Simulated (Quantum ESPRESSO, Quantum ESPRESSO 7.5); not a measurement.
# puckered GeSe, 1 layer, stepped through biaxial strain

Wanted: a table for puckered GeSe, 1 layer against biaxial strain, and what can be fitted to it.

Method: plane-wave DFT, PBE, GBRV ultrasoft pseudopotentials, in Quantum ESPRESSO 7.5.

### Step 1. Starting point

The cell holds 4 atoms: 2 Ge and 2 Se. Cell: a = 4.260 Å, b = 3.980 Å, c = 17.596 Å, α = 90.0°, β = 90.0°, γ = 90.0°. It derives from GeSe. Vacuum lies along c.

Set-up: Cell and atoms are first relaxed; each strained cell is then held and the atoms relax in it. A periodic run with 15 Å of vacuum in the starting cell gives the vacuum levels, and bands follow along a path.

Members -2, -1, 0, 1 and 2 took the same steps and show in the table alone.

### Step 2. Variable-cell relaxation of the reference

What the set-up leaves free in this member is relaxed.

Contents of ref.relax.in:

```
&control
  prefix = 'ref.relax'
  outdir = './out'
  pseudo_dir = './pseudo'
  nstep = 80
  forc_conv_thr = 0.0004
  calculation = 'vc-relax'
  etot_conv_thr = 1e-06
/
&system
  ibrav = 0
  nat = 4
  ntyp = 2
  ecutwfc = 50
  ecutrho = 250
  occupations = 'smearing'
  smearing = 'fd'
  degauss = 0.004
/
&electrons
  conv_thr = 1e-09
  mixing_beta = 0.4
  electron_maxstep = 120
  mixing_mode = 'plain'
/
&ions
/
&cell
  cell_dofree = '2Dxy'
  press_conv_thr = 0.3
/
ATOMIC_SPECIES
  Ge  72.6300  ge_pbe_v1.4.uspp.F.UPF
  Se  78.9710  se_pbe_v1.uspp.F.UPF
CELL_PARAMETERS angstrom
  4.26000000000000 0.00000000000000 0.00000000000000
  0.00000000000000 3.98000000000000 0.00000000000000
  0.00000000000000 0.00000000000000 17.59600000000000
ATOMIC_POSITIONS crystal
  Ge  0.060000000000 0.000000000000 0.426233234826
  Se  0.440000000000 0.500000000000 0.431916344624
  Se  0.940000000000 0.000000000000 0.568083655376
  Ge  0.560000000000 0.500000000000 0.573766765174
K_POINTS automatic
  8 8 1 0 0 0
```

Started as:

```console
$ OMP_NUM_THREADS=1 mpirun -n 4 pw.x -nk 4 -in ref.relax.in > ref.relax.out
```

What it wrote:

```text
Program PWSCF v.7.5 starts
[citation notice left out]

     Parallel version (MPI & OpenMP), running on       4 processor cores
     Number of MPI processes:                 4
     Threads/MPI process:                     1

     MPI processes distributed on     1 nodes
[...]
Current dimensions of program PWSCF are:
     Max number of different atomic species (ntypx) = 10
     Max number of k-points (npk) =  40000
     Max angular momentum in pseudopotentials (lmaxx) =  4
     Message from routine setup:
     using ibrav=0 with symmetry is DISCOURAGED, use correct ibrav instead

     K-points division:     npool     =       4
     Subspace diagonalization in iterative solution of the eigenvalue problem:
     a serial algorithm will be used

     G-vector sticks info
     --------------------
     sticks:   dense  smooth     PW     G-vecs:    dense   smooth      PW
     Sum        1201     953    281               134275    96097   15161

     Using Slab Decomposition

     bravais-lattice index     =            0
     lattice parameter (alat)  =       8.0502  a.u.
     unit-cell volume          =    2013.2756 (a.u.)^3
     number of atoms/cell      =            4
     number of atomic types    =            2
     number of electrons       =        40.00
     number of Kohn-Sham states=           24
     kinetic-energy cutoff     =      50.0000  Ry
     charge density cutoff     =     250.0000  Ry
     scf convergence threshold =      1.0E-09
     mixing beta               =       0.4000
     number of iterations used =            8  plain     mixing
     energy convergence thresh.=      1.0E-06
     force convergence thresh. =      4.0E-04
     press convergence thresh. =      3.0E-01
     Exchange-correlation= SLA  PW   PBE  PBE
                           (   1   4   3   4   0   0   0)
     nstep                     =           80

     celldm(1)=   8.050233  celldm(2)=   0.000000  celldm(3)=   0.000000
     celldm(4)=   0.000000  celldm(5)=   0.000000  celldm(6)=   0.000000

     crystal axes: (cart. coord. in units of alat)
               a(1) = (   1.000000   0.000000   0.000000 )
               a(2) = (   0.000000   0.934272   0.000000 )
               a(3) = (   0.000000   0.000000   4.130516 )

     reciprocal axes: (cart. coord. in units 2 pi/alat)
               b(1) = (  1.000000  0.000000  0.000000 )
               b(2) = (  0.000000  1.070352  0.000000 )
               b(3) = (  0.000000  0.000000  0.242100 )

     PseudoPot. # 1 for Ge read from file:
     ./pseudo/ge_pbe_v1.4.uspp.F.UPF
     Pseudo is Ultrasoft + core correction, Zval = 14.0
     Generated by new atomic code, or converted to UPF format
     Using radial grid of  873 points,  6 beta functions with:
                l(1) =   0
                l(2) =   0
                l(3) =   1
                l(4) =   1
                l(5) =   2
                l(6) =   2
     Q(r) pseudized with  8 coefficients,  rinner =    1.400   1.400   1.400
                                                       1.400   1.400

     PseudoPot. # 2 for Se read from file:
     ./pseudo/se_pbe_v1.uspp.F.UPF
     Pseudo is Ultrasoft + core correction, Zval =  6.0
     Generated by new atomic code, or converted to UPF format
     Using radial grid of  877 points,  6 beta functions with:
                l(1) =   0
                l(2) =   0
                l(3) =   1
                l(4) =   1
                l(5) =   2
                l(6) =   2
     Q(r) pseudized with  8 coefficients,  rinner =    1.300   1.300   1.300
                                                       1.300   1.300

     atomic species   valence    mass     pseudopotential
     Ge               14.00    72.63000     Ge( 1.00)
     Se                6.00    78.97100     Se( 1.00)

      4 Sym. Ops. (no inversion) found ( 2 have fractional translation)

   Cartesian axes

     site n.     atom                  positions (alat units)
         1        Ge     tau(   1) = (   0.0600000   0.0000000   1.7605634  )
         2        Se     tau(   2) = (   0.4400000   0.4671362   1.7840376  )
         3        Se     tau(   3) = (   0.9400000   0.0000000   2.3464789  )
         4        Ge     tau(   4) = (   0.5600000   0.4671362   2.3699531  )

     number of k points=    25  Fermi-Dirac smearing, width (Ry)=  0.0040
                       cart. coord. in units 2pi/alat
        k(    1) = (   0.0000000   0.0000000   0.0000000), wk =   0.0312500
        k(    2) = (   0.0000000   0.1337940   0.0000000), wk =   0.0625000
        k(    3) = (   0.0000000   0.2675879   0.0000000), wk =   0.0625000
        k(    4) = (   0.0000000   0.4013819   0.0000000), wk =   0.0625000
        k(    5) = (   0.0000000  -0.5351759   0.0000000), wk =   0.0312500
        k(    6) = (   0.1250000   0.0000000   0.0000000), wk =   0.0625000
        k(    7) = (   0.1250000   0.1337940   0.0000000), wk =   0.1250000
        k(    8) = (   0.1250000   0.2675879   0.0000000), wk =   0.1250000
        k(    9) = (   0.1250000   0.4013819   0.0000000), wk =   0.1250000
        k(   10) = (   0.1250000  -0.5351759   0.0000000), wk =   0.0625000
[...]
k(   25) = (  -0.5000000  -0.5351759   0.0000000), wk =   0.0312500

     Dense  grid:   134275 G-vectors     FFT dimensions: (  48,  40, 180)

     Smooth grid:    96097 G-vectors     FFT dimensions: (  40,  36, 150)

     Estimated max dynamical RAM per process >     240.59 MB

     Estimated total dynamical RAM >     864.01 MB

     Initial potential from superposition of free atoms

     starting charge      39.9981, renormalised to      40.0000

     negative rho (up, down):  2.141E-04 0.000E+00
     Starting wfcs are   26 randomized atomic wfcs

     total cpu time spent up to now is        2.4 secs

     per-process dynamical memory:   124.4 Mb

     Self-consistent Calculation

     iteration #  1     ecut=    50.00 Ry     beta= 0.40
     Davidson diagonalization with overlap
     ethr =  1.00E-02,  avg # of iterations =  2.3

     Threshold (ethr) on eigenvalues was too large:
     Diagonalizing with lowered threshold

     Davidson diagonalization with overlap
     ethr =  1.90E-04,  avg # of iterations =  2.5

     negative rho (up, down):  2.279E-04 0.000E+00

     total cpu time spent up to now is        9.3 secs

     total energy              =    -514.54747228 Ry
     estimated scf accuracy    <       0.07487012 Ry

     iteration #  2     ecut=    50.00 Ry     beta= 0.40
[...]
negative rho (up, down):  2.730E-04 0.000E+00

[...]
total   stress  (Ry/bohr**3)                   (kbar)     P=        4.92
   0.00006370   0.00000000   0.00000000            9.37        0.00        0.00
   0.00000000   0.00002736   0.00000000            0.00        4.02        0.00
   0.00000000   0.00000000   0.00000931            0.00        0.00        1.37

     Energy error            =      1.8E-03 Ry
     Gradient error          =      1.5E-02 Ry/Bohr
     Cell gradient error     =      9.4E+00 kbar

     number of scf cycles    =   2
     number of bfgs steps    =   1

     enthalpy           old  =    -514.5588285707 Ry
     enthalpy           new  =    -514.5605917986 Ry

     CASE: enthalpy          _new < enthalpy          _old

     new trust radius        =       0.0223049607 bohr
     new conv_thr            =       0.0000000004 Ry

     new unit-cell volume =   2025.77528 a.u.^3 (   300.18893 Ang^3 )
     density =      1.67721 g/cm^3

CELL_PARAMETERS (angstrom)
   4.277972633   0.000000000   0.000000000
   0.000000000   3.987885777   0.000000000
   0.000000000   0.000000000  17.596000000

ATOMIC_POSITIONS (crystal)
Ge               0.0549256141        0.0000000000        0.4261947866
Se               0.4450743859        0.5000000000        0.4315642942
Se               0.9450743859        0.0000000000        0.5684357058
Ge               0.5549256141        0.5000000000        0.5738052134

[...]
NEW-OLD atomic charge density approx. for the potential
     New effective cutoffs (rho, wfc):  249.75   49.98

     negative rho (up, down):  3.910E-04 0.000E+00

     total cpu time spent up to now is       88.0 secs

     per-process dynamical memory:   132.6 Mb

     Self-consistent Calculation

     iteration #  1     ecut=    50.00 Ry     beta= 0.40
     Davidson diagonalization with overlap
     ethr =  1.00E-06,  avg # of iterations =  5.1

     negative rho (up, down):  3.889E-04 0.000E+00

     total cpu time spent up to now is       94.8 secs

     total energy              =    -514.56201616 Ry
     estimated scf accuracy    <       0.00006426 Ry

[...]
iteration #  7     ecut=    50.00 Ry     beta= 0.40
[...]
negative rho (up, down):  3.893E-04 0.000E+00

[...]
End of self-consistent calculation

[...]
the Fermi energy is    -0.4360 ev

!    total energy              =    -514.56203403 Ry
     estimated scf accuracy    <          1.4E-10 Ry
     smearing contrib. (-TS)   =      -0.00000004 Ry
     internal energy E=F+TS    =    -514.56203399 Ry

     The total energy is F=E-TS. E is the sum of the following terms:
     one-electron contribution =   -1269.30718911 Ry
     hartree contribution      =     654.34793292 Ry
     xc contribution           =    -175.79416933 Ry
     ewald contribution        =     276.19139153 Ry

     convergence has been achieved in   7 iterations

     negative rho (up, down):  3.893E-04 0.000E+00

     Forces acting on atoms (cartesian axes, Ry/au):

     atom    1 type  1   force =    -0.01055415    0.00000000    0.00151333
     atom    2 type  2   force =     0.01055415    0.00000000   -0.00419639
     atom    3 type  2   force =     0.01055415    0.00000000    0.00419639
     atom    4 type  1   force =    -0.01055415   -0.00000000   -0.00151333

     Total force =     0.022031     Total SCF correction =     0.000020

     Computing stress (Cartesian axis) and pressure

     negative rho (up, down):  3.893E-04 0.000E+00
          total   stress  (Ry/bohr**3)                   (kbar)     P=        3.26
   0.00004724   0.00000000   0.00000000            6.95        0.00        0.00
   0.00000000   0.00001458   0.00000000            0.00        2.15        0.00
   0.00000000   0.00000000   0.00000470            0.00        0.00        0.69

     Energy error            =      1.4E-03 Ry
     Gradient error          =      1.1E-02 Ry/Bohr
     Cell gradient error     =      6.9E+00 kbar

     number of scf cycles    =   3
     number of bfgs steps    =   2

     enthalpy           old  =    -514.5605917986 Ry
     enthalpy           new  =    -514.5620340303 Ry

     CASE: enthalpy          _new < enthalpy          _old

     new trust radius        =       0.0335257603 bohr
     new conv_thr            =       0.0000000003 Ry

     new unit-cell volume =   2035.12434 a.u.^3 (   301.57431 Ang^3 )
     density =      1.66950 g/cm^3

CELL_PARAMETERS (angstrom)
   4.292608067   0.000000000   0.000000000
   0.000000000   3.992630836   0.000000000
   0.000000000   0.000000000  17.596000000

ATOMIC_POSITIONS (crystal)
Ge               0.0510320204        0.0000000000        0.4262873481
Se               0.4489679796        0.5000000000        0.4312172042
Se               0.9489679796        0.0000000000        0.5687827958
Ge               0.5510320204        0.5000000000        0.5737126519

[...]
NEW-OLD atomic charge density approx. for the potential
     New effective cutoffs (rho, wfc):  249.68   49.97

     negative rho (up, down):  3.963E-04 0.000E+00

     total cpu time spent up to now is      124.4 secs

     per-process dynamical memory:   132.6 Mb

[...]
!    total energy              =    -514.56334202 Ry
[...]
Total force =     0.011352     Total SCF correction =     0.000030
[...]
number of bfgs steps    =   3
[...]
new trust radius        =       0.0308290115 bohr
[...]
!    total energy              =    -514.56380545 Ry
[...]
Total force =     0.007801     Total SCF correction =     0.000017
[...]
number of bfgs steps    =   4
[...]
new trust radius        =       0.0095060174 bohr
[...]
!    total energy              =    -514.56389788 Ry
[...]
Total force =     0.007987     Total SCF correction =     0.000039
[...]
number of bfgs steps    =   5
[...]
new trust radius        =       0.0104606569 bohr
[...]
!    total energy              =    -514.56400822 Ry
[...]
Total force =     0.008053     Total SCF correction =     0.000025
[...]
number of bfgs steps    =   6
[...]
new trust radius        =       0.0156931780 bohr
[...]
!    total energy              =    -514.56510471 Ry
[...]
Total force =     0.000531     Total SCF correction =     0.000003
[...]
number of bfgs steps    =  24
[...]
new trust radius        =       0.0041121700 bohr
[...]
!    total energy              =    -514.56510577 Ry
[...]
Total force =     0.000383     Total SCF correction =     0.000006
[...]
number of bfgs steps    =  25
[...]
new trust radius        =       0.0045051536 bohr
[...]
Self-consistent Calculation

     iteration #  1     ecut=    50.00 Ry     beta= 0.40
     Davidson diagonalization with overlap
     ethr =  1.00E-06,  avg # of iterations =  2.0

     Threshold (ethr) on eigenvalues was too large:
     Diagonalizing with lowered threshold

     Davidson diagonalization with overlap
     ethr =  5.02E-10,  avg # of iterations =  5.2

     negative rho (up, down):  4.006E-04 0.000E+00

     total cpu time spent up to now is      948.2 secs

     total energy              =    -514.56510770 Ry
     estimated scf accuracy    <       0.00000017 Ry

[...]
iteration #  4     ecut=    50.00 Ry     beta= 0.40
[...]
negative rho (up, down):  4.006E-04 0.000E+00

[...]
total energy              =    -514.56510773 Ry
     estimated scf accuracy
[key lines of the parts left out:]
the Fermi energy is    -0.3137 ev
convergence has been achieved in   5 iterations
```

Elapsed: 20 min, on 4 MPI ranks of Arm Neoverse V1, shared host; peak memory 1 GiB.

The steps of the relaxation (22 of 32):

| step | energy less that of the first step (eV) | largest force (eV/Å) | volume (Å³) |
| --- | --- | --- | --- |
| 1 | 0.0000 | 0.5204 | 298.34 |
| 2 | -0.0240 | 0.4063 | 299.23 |
| 4 | -0.0614 | 0.1461 | 301.57 |
| 5 | -0.0677 | 0.1224 | 302.74 |
| 7 | -0.0705 | 0.1202 | 303.03 |
| 8 | -0.0727 | 0.1102 | 303.04 |
| 10 | -0.0798 | 0.1052 | 302.65 |
| 11 | -0.0830 | 0.0889 | 301.93 |
| 13 | -0.0847 | 0.0358 | 301.10 |
| 14 | -0.0849 | 0.0257 | 301.07 |
| 16 | -0.0850 | 0.0057 | 301.06 |
| 17 | -0.0850 | 0.0057 | 301.04 |
| 19 | -0.0851 | 0.0069 | 300.92 |
| 20 | -0.0851 | 0.0077 | 300.81 |
| 22 | -0.0852 | 0.0097 | 300.41 |
| 23 | -0.0853 | 0.0102 | 300.07 |
| 25 | -0.0854 | 0.0077 | 299.25 |
| 26 | -0.0854 | 0.0055 | 299.18 |
| 28 | -0.0854 | 0.0066 | 299.29 |
| 29 | -0.0855 | 0.0064 | 299.46 |
| 31 | -0.0855 | 0.0012 | 299.56 |
| 32 | -0.0856 | 0.0012 | 299.56 |

| cell as run | before | after | change |
| --- | --- | --- | --- |
| a (Å) | 4.260 | 4.287 | +0.6 % |
| b (Å) | 3.980 | 3.971 | -0.2 % |

The atoms that moved most (Å, along periodic axes as changes of fractional coordinates times the final cell, across vacuum about the mean position):

| atom | dx | dy | dz | length |
| --- | --- | --- | --- | --- |
| Se2 | 0.069 | 0.000 | -0.101 | 0.122 |
| Se3 | 0.069 | 0.000 | 0.101 | 0.122 |
| Ge4 | -0.069 | 0.000 | -0.085 | 0.110 |
| Ge1 | -0.069 | 0.000 | 0.085 | 0.110 |

The relaxed structure:

```cif
data_structure
_symmetry_space_group_name_H-M 'P 1'
_symmetry_Int_Tables_number 1
_cell_length_a 4.2868
_cell_length_b 3.9713
_cell_length_c 17.5960
_cell_angle_alpha 90.000
_cell_angle_beta 90.000
_cell_angle_gamma 90.000
_cell_volume 299.56
loop_
_atom_site_label
_atom_site_type_symbol
_atom_site_fract_x
_atom_site_fract_y
_atom_site_fract_z
_atom_site_occupancy
Ge1 Ge 0.04385 0.00000 0.43107 1
Se2 Se 0.45615 0.50000 0.42618 1
Se3 Se 0.95615 0.00000 0.57382 1
Ge4 Ge 0.54385 0.50000 0.56893 1
```

 The last row is no step: it is a fresh SCF in the final cell with a new plane-wave basis, -0 meV from the row before.

Numbers from this step:

- free energy: -7001.0151 eV
- Fermi energy: -0.3265 eV

[end of part 1 of 7]

[Logs are printed without paths, hosts, clocks, repeated set-up lines and the standing remarks that a program may print on its own settings, such as how far it seeks lower states.]

[Hosts, paths, dates, database ids (printed as entryN), source tags and the programs' standing remarks are cut or masked in the printed files.]

[Maps of the electrostatic potential energy from the unnamed code leave out the sawtooth potential of an applied field or a dipole correction, so their vacuum need not be flat; planar profiles and work functions include it.]
